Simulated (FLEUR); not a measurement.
# Magnetic state of PrSF from several starts, part 2 of 3

A self-consistent run ends on one state, which hangs on the start. Several orders of PrSF are started in FLEUR and their energies compared.

FLEUR MaX-R8.1; PBEsol with U = 7.5 eV on Pr f; all-electron FLAPW, Dirac cores, scalar-relativistic bands.

So far. Step 2 (Start 1: ferro ++): After 19 cycles the largest moment stands at 2.00 μB.

## Step 3: Order 2, typed as antiferro +-

Reversing part of the moments tests the sign of the couplings between them.

Contents of inp.xml:

```
<?xml version="1.0" encoding="UTF-8" standalone="no"?>
<fleurInput fleurInputVersion="0.39">
   <comment>
      PrSF
   </comment>
   <calculationSetup>
      <cutoffs Kmax="3.6" Gmax="10.8" GmaxXC="10.8" numbands="0"/>
      <scfLoop itmax="130" minDistance="0.0001" maxIterBroyd="15" imix="Anderson" alpha="0.05" precondParam="0.0" spinf="2.0" sdNocoIR="T"/>
      <coreElectrons ctail="T" frcor="F" kcrel="0" coretail_lmax="0"/>
      <xcFunctional name="PBEs" relativisticCorrections="F"/>
      <magnetism jspins="2"/>
      <soc l_soc="F" theta="0.0" phi="0.0" spav="F"/>
      <expertModes spex="0" secvar="F"/>
      <geometryOptimization l_f="F" forcealpha="1.0" forcemix="BFGS" epsdisp="0.00001" epsforce="0.00001"/>
      <ldaU l_linMix="F" mixParam="0.05" spinf="1.0"/>
   </calculationSetup>
   <cell>
      <bzIntegration valenceElectrons="52.0" mode="hist" fermiSmearingEnergy="0.00110248">
         <kPointListSelection listName="default-1"/>
         <xi:include xmlns:xi="http://www.w3.org/2001/XInclude" href="kpts.xml"> </xi:include>
      </bzIntegration>
      <xi:include xmlns:xi="http://www.w3.org/2001/XInclude" href="sym.xml"> </xi:include>
      <bulkLattice scale="1.0">
         <bravaisMatrix>
            <row-1>    7.4884177139524191     0.0000000000000000     0.0000000000000000</row-1>
            <row-2>    0.0000000000000000     7.4884177139524191     0.0000000000000000</row-2>
            <row-3>    0.0000000000000000     0.0000000000000000    13.0906997829415790</row-3>
         </bravaisMatrix>
      </bulkLattice>
   </cell>
   <atomSpecies>
      <species name="Praseodymi2.001" element="Pr" atomicNumber="59">
         <mtSphere radius="2.8" gridPoints="925" logIncrement="0.014"/>
         <atomicCutoffs lmax="10" lnonsphr="8"/>
         <electronConfig flipSpins="F">
            <coreConfig>(1s1/2) (2s1/2) (2p1/2) (2p3/2) (3s1/2) (3p1/2) (3p3/2) (4s1/2) (3d3/2) (3d5/2) (4p1/2) (4p3/2) (4d3/2) (4d5/2)</coreConfig>
            <valenceConfig>(5s1/2) (5p1/2) (5p3/2) (6s1/2) (4f5/2) (4f7/2)</valenceConfig>
            <stateOccupation state="(4f5/2)" spinUp="0.7862142857143" spinDown="0.4995"/>
            <stateOccupation state="(4f7/2)" spinUp="1.7142857142857" spinDown="0.0"/>
         </electronConfig>
         <energyParameters s="6" p="6" d="5" f="4"/>
         <ldaU l="3" U="7.5" J="0.0" l_amf="F"/>
         <lo type="SCLO" l="0" n="5" eDeriv="0"/>
         <lo type="SCLO" l="1" n="5" eDeriv="0"/>
      </species>
      <species name="Praseodymi-2.001" element="Pr" atomicNumber="59">
         <mtSphere radius="2.8" gridPoints="925" logIncrement="0.014"/>
         <atomicCutoffs lmax="10" lnonsphr="8"/>
         <electronConfig flipSpins="F">
            <coreConfig>(1s1/2) (2s1/2) (2p1/2) (2p3/2) (3s1/2) (3p1/2) (3p3/2) (4s1/2) (3d3/2) (3d5/2) (4p1/2) (4p3/2) (4d3/2) (4d5/2)</coreConfig>
            <valenceConfig>(5s1/2) (5p1/2) (5p3/2) (6s1/2) (4f5/2) (4f7/2)</valenceConfig>
            <stateOccupation state="(4f5/2)" spinUp="0.4995" spinDown="0.7862142857143"/>
            <stateOccupation state="(4f7/2)" spinUp="0.0" spinDown="1.7142857142857"/>
         </electronConfig>
         <energyParameters s="6" p="6" d="5" f="4"/>
         <ldaU l="3" U="7.5" J="0.0" l_amf="F"/>
         <lo type="SCLO" l="0" n="5" eDeriv="0"/>
         <lo type="SCLO" l="1" n="5" eDeriv="0"/>
      </species>
      <species name="Sulfur (S)" element="S" atomicNumber="16">
         <mtSphere radius="2.55" gridPoints="843" logIncrement="0.014"/>
         <atomicCutoffs lmax="10" lnonsphr="8"/>
         <electronConfig flipSpins="F">
            <coreConfig>(1s1/2) (2s1/2) (2p1/2) (2p3/2)</coreConfig>
            <valenceConfig>(3s1/2) (3p1/2) (3p3/2)</valenceConfig>
            <stateOccupation state="(3p1/2)" spinUp="0.666667" spinDown="0.666667"/>
            <stateOccupation state="(3p3/2)" spinUp="1.333333" spinDown="1.333333"/>
         </electronConfig>
         <energyParameters s="3" p="3" d="3" f="4"/>
      </species>
      <species name="Fluorine (F)" element="F" atomicNumber="9">
         <mtSphere radius="1.69" gridPoints="559" logIncrement="0.019"/>
         <atomicCutoffs lmax="6" lnonsphr="4"/>
         <electronConfig flipSpins="F">
            <coreConfig>(1s1/2)</coreConfig>
            <valenceConfig>(2s1/2) (2p1/2) (2p3/2)</valenceConfig>
            <stateOccupation state="(2p1/2)" spinUp="0.833333" spinDown="0.833333"/>
            <stateOccupation state="(2p3/2)" spinUp="1.666667" spinDown="1.666667"/>
         </electronConfig>
         <energyParameters s="2" p="2" d="3" f="4"/>
      </species>
   </atomSpecies>
   <atomGroups>
      <atomGroup species="Praseodymi2.001">
         <relPos label="                   1">1.000/2.000 .0000000000 .2303100000</relPos>
         <force calculate="T" relaxXYZ="TTT"/>
      </atomGroup>
      <atomGroup species="Praseodymi-2.001">
         <relPos label="                   2">.0000000000 1.000/2.000 -.2303100000</relPos>
         <force calculate="T" relaxXYZ="TTT"/>
      </atomGroup>
      <atomGroup species="Sulfur (S)">
         <relPos label="                   3">1.000/2.000 .0000000000 -.3504000000</relPos>
         <force calculate="T" relaxXYZ="TTT"/>
      </atomGroup>
      <atomGroup species="Sulfur (S)">
         <relPos label="                   4">.0000000000 1.000/2.000 .3504000000</relPos>
         <force calculate="T" relaxXYZ="TTT"/>
      </atomGroup>
      <atomGroup species="Fluorine (F)">
         <relPos label="                   5">.0000000000 .0000000000 .0000000000</relPos>
         <relPos label="                   6">1.000/2.000 1.000/2.000 .0000000000</relPos>
         <force calculate="T" relaxXYZ="TTT"/>
      </atomGroup>
   </atomGroups>
   <output dos="F" band="F" slice="F">
      <bandDOS minEnergy="-.5*Htr" maxEnergy="0.5*Htr" sigma="0.015" storeEVData="T"/>
      <plotting iplot="0" polar="F">
         <plot TwoD="T" vec1="  1.0  0.0  0.0" vec2="  0.0  1.0  0.0" vec3="  0.0  0.0  1.0" zero="  0.0  0.0  0.0" file="plot"/>
      </plotting>
      <moessbauerParams electricFieldGradient="F" isomerShift="F" coreHyperfine="F" valenceHyperfine="F"/>
   </output>
</fleurInput>
```

Contents of crystal.txt:

```
PrSF
&input film=F cartesian=F /
3.96270000000  0.00000000000  0.00000000000
0.00000000000  3.96270000000  0.00000000000
0.00000000000  0.00000000000  6.92730000000
1.8897261246
1.0 1.0 1.0

6
59 0.50000000000  0.00000000000  0.23031000000 : 2.001
59 0.00000000000  0.50000000000  0.76969000000 : -2.001
16 0.50000000000  0.00000000000  0.64960000000
16 0.00000000000  0.50000000000  0.35040000000
9 0.00000000000  0.00000000000  0.00000000000
9 0.50000000000  0.50000000000  0.00000000000

&kpt div1=6 div2=6 div3=6 gamma=T /
```

Launch:

```sh
$ OMP_NUM_THREADS=1 inpgen -f crystal.txt > inpgen.log  # inp.xml is then edited as shown
$ OMP_NUM_THREADS=1 mpirun -n 4 fleur_MPI > fleur.log
```

The log of the run:

```text
[banner, memory and clock lines left out]
Welcome to FLEUR        (www.flapw.de)
      MaX-Release 8.1          (www.max-centre.eu)

 ========== k-point set info ==========
 Selected k-point list: default-1
 k-point list type: mesh
 6 x 6 x 6
 Number of k points: 40

 ------------Calculation Setup---------------------------
 Number of PE/node        :            4
 Number of OMP-threads    :            1
 k-points in parallel     :            4
 pe's per k-point         :            1
 No of k-point loops      :           10
 Eigenvalue solver        :       lapack
 Number of basis functions:          647
 Approximate size of matrices (H+S) per k-point:         0.012 GB
 Iteration:     1   Distance:      27.84173084 me/bohr^3
 Iteration:     2   Distance:      25.67882215 me/bohr^3
 Iteration:     3   Distance:      20.01051936 me/bohr^3
 Iteration:     4   Distance:      15.44960476 me/bohr^3
 Iteration:     5   Distance:       6.68520355 me/bohr^3
 Iteration:     6   Distance:       2.18234949 me/bohr^3
 Iteration:     7   Distance:       0.89790774 me/bohr^3
 Iteration:     8   Distance:       0.75751961 me/bohr^3
 Iteration:     9   Distance:       0.37079265 me/bohr^3
 Iteration:    10   Distance:       0.06131085 me/bohr^3
 Iteration:    11   Distance:       0.05152067 me/bohr^3
 Iteration:    12   Distance:       0.02031098 me/bohr^3
 Iteration:    13   Distance:       0.01595100 me/bohr^3
 Iteration:    14   Distance:       0.00260812 me/bohr^3
 Iteration:    15   Distance:       0.00069486 me/bohr^3
 Iteration:    16   Distance:       0.00066620 me/bohr^3
 Iteration:    17   Distance:       0.00040228 me/bohr^3
 Iteration:    18   Distance:       0.00012584 me/bohr^3
 Iteration:    19   Distance:       0.00007538 me/bohr^3

 ********************************************************************
 Run finished successfully
 Stop message:
   all done
 ********************************************************************

--- out.xml (last complete iteration) ---
<iteration numberForCurrentRun="   19" overallNumber="   19">
         [... left out ...]
         <bandgap value="1.2797287004" units="eV"/>
         <sumValenceSingleParticleEnergies value="-6.9101117492" units="Htr"/>
         <FermiEnergy value="0.2743088524" units="Htr"/>
         <valenceDensity>
            <mtCharges spin="1">
               <mtCharge atomType="1" total="6.3219275" s="1.0356709" p="2.9161265" d="0.3250926" f="2.0339292"/>
               <mtCharge atomType="2" total="4.3160428" s="1.0331371" p="2.9064276" d="0.3059069" f="0.0594830"/>
               <mtCharge atomType="3" total="2.7827284" s="0.8640884" p="1.8912305" d="0.0213082" f="0.0043858"/>
               <mtCharge atomType="4" total="2.7706027" s="0.8632353" p="1.8782296" d="0.0225472" f="0.0046861"/>
               <mtCharge atomType="5" total="3.2285300" s="0.9031200" p="2.3218902" d="0.0030099" f="0.0004273"/>
            </mtCharges>
            <mtCharges spin="2">
               <mtCharge atomType="1" total="4.3160428" s="1.0331371" p="2.9064276" d="0.3059069" f="0.0594830"/>
               <mtCharge atomType="2" total="6.3219275" s="1.0356709" p="2.9161265" d="0.3250926" f="2.0339292"/>
               <mtCharge atomType="3" total="2.7706027" s="0.8632353" p="1.8782296" d="0.0225472" f="0.0046861"/>
               <mtCharge atomType="4" total="2.7827284" s="0.8640884" p="1.8912305" d="0.0213082" f="0.0043858"/>
               <mtCharge atomType="5" total="3.2285300" s="0.9031200" p="2.3218902" d="0.0030099" f="0.0004273"/>
            </mtCharges>
            <spinDependentCharge spin="1" total="26.0000000" interstitial="3.3516385" mtSpheres="22.6483615"/>
            <spinDependentCharge spin="2" total="26.0000000" interstitial="3.3516385" mtSpheres="22.6483615"/>
            <totalCharge value="52.0000000000"/>
         </valenceDensity>
         [... left out ...]
         <magneticMomentsInMTSpheres units="muBohr">
            <globalMagMoment atomType="1" vec="0.00000   0.00000   2.00589"/>
            <localMagMoment atomType="1" vec="0.00000   0.00000   2.00589"/>
            <globalMagMoment atomType="2" vec="0.00000   0.00000  -2.00589"/>
            <localMagMoment atomType="2" vec="0.00000   0.00000  -2.00589"/>
            <globalMagMoment atomType="3" vec="0.00000   0.00000   0.01213"/>
            <localMagMoment atomType="3" vec="0.00000   0.00000   0.01213"/>
            <globalMagMoment atomType="4" vec="0.00000   0.00000  -0.01213"/>
            <localMagMoment atomType="4" vec="0.00000   0.00000  -0.01213"/>
            <globalMagMoment atomType="5" vec="0.00000   0.00000   0.00000"/>
            <localMagMoment atomType="5" vec="0.00000   0.00000   0.00000"/>
         </magneticMomentsInMTSpheres>
         [... left out ...]
         <totalEnergy value="   -19475.4341610578" units="Htr">
            <sumOfEigenvalues value="   -11942.2606710422">
               <coreElectrons value="-11935.3505592929"/>
               <valenceElectrons value="-6.9101117492"/>
            </sumOfEigenvalues>
            <densityCoulombPotentialIntegral value="-32163.7640952253"/>
            <densityEffectivePotentialIntegral value="-32816.4747920818"/>
            <chargeDenXCDenIntegral value="-496.7025465256"/>
            <FockExchangeEnergyValence value="0.0000000000"/>
            <FockExchangeEnergyCore value="0.0000000000"/>
         [... left out ...]
            <dftUCorrection value="-0.5429569184"/>
            <tkbTimesEntropy value="0.0000000000"/>
            <freeEnergy value="-19475.4341610578"/>
            <extrapolationTo0K value="-19475.4341610578"/>
         </totalEnergy>
         [... left out ...]
         <ldaUDensityMatrixConvergence>
            <distance spin="1" distance="0.000000"/>
            <distance spin="2" distance="0.000000"/>
         </ldaUDensityMatrixConvergence>
         <densityConvergence units="me/bohr^3">
            <chargeDensity spin="1" distance="0.0000478957"/>
            <chargeDensity spin="2" distance="0.0000478957"/>
            <overallChargeDensity distance="0.0000753833"/>
            <spinDensity distance="0.0000591046"/>
         </densityConvergence>
      </iteration>
```

The job ended after 2.5 min (4 MPI ranks of Arm Neoverse V1, shared host; peak memory 0.46 GiB; 10 min of CPU time).

Spin moment in the muffin-tin sphere by atom:

```tsv
atom	spin moment in the muffin-tin sphere (μB)
Pr1	2.01
Pr2	-2.01
S3	0.01
S4	-0.01
F5	0.00
F6	0.00
```

This step gave:

```yaml
free_energy: -529953.5613 eV
program_s_band_gap_on_this_mesh_in_a_metal_only_a_level_spacing: 1.280 eV
magnetization: 0 μB
final_state: antiferromagnetic
```

It lies level with the first start, and its largest moment is 2.01 μB against 2.00 μB.

## Step 4: The states side by side

Free energies are divided by the number of seeded atoms.

Orders:

```tsv
start	final state	typed order kept	energy over the lowest (meV a seeded atom)	largest sphere moment (μB)	net moment (μB a primitive cell)	mesh matched	CPU time (s)
ferro ++	ferromagnetic	yes	0.03803	2.005	4	yes	279.6
antiferro +-	antiferromagnetic	yes	0	2.006	0	yes	599.2
```

[end of part 2 of 3]

[Logs and program files are shortened in this print: banners, set-up blocks, solver, clock and traceback lines can be left out without a mark of their own.]

[Logs are printed without paths, hosts, clocks, repeated set-up lines and the standing remarks that a program may print on its own settings, such as how far it seeks lower states.]

[Hosts, paths, dates, database ids (printed as entryN), source tags and the programs' standing remarks are cut or masked in the printed files.]

[Where a cell is said to come from a database of computed structures, the database is the Materials Project.]
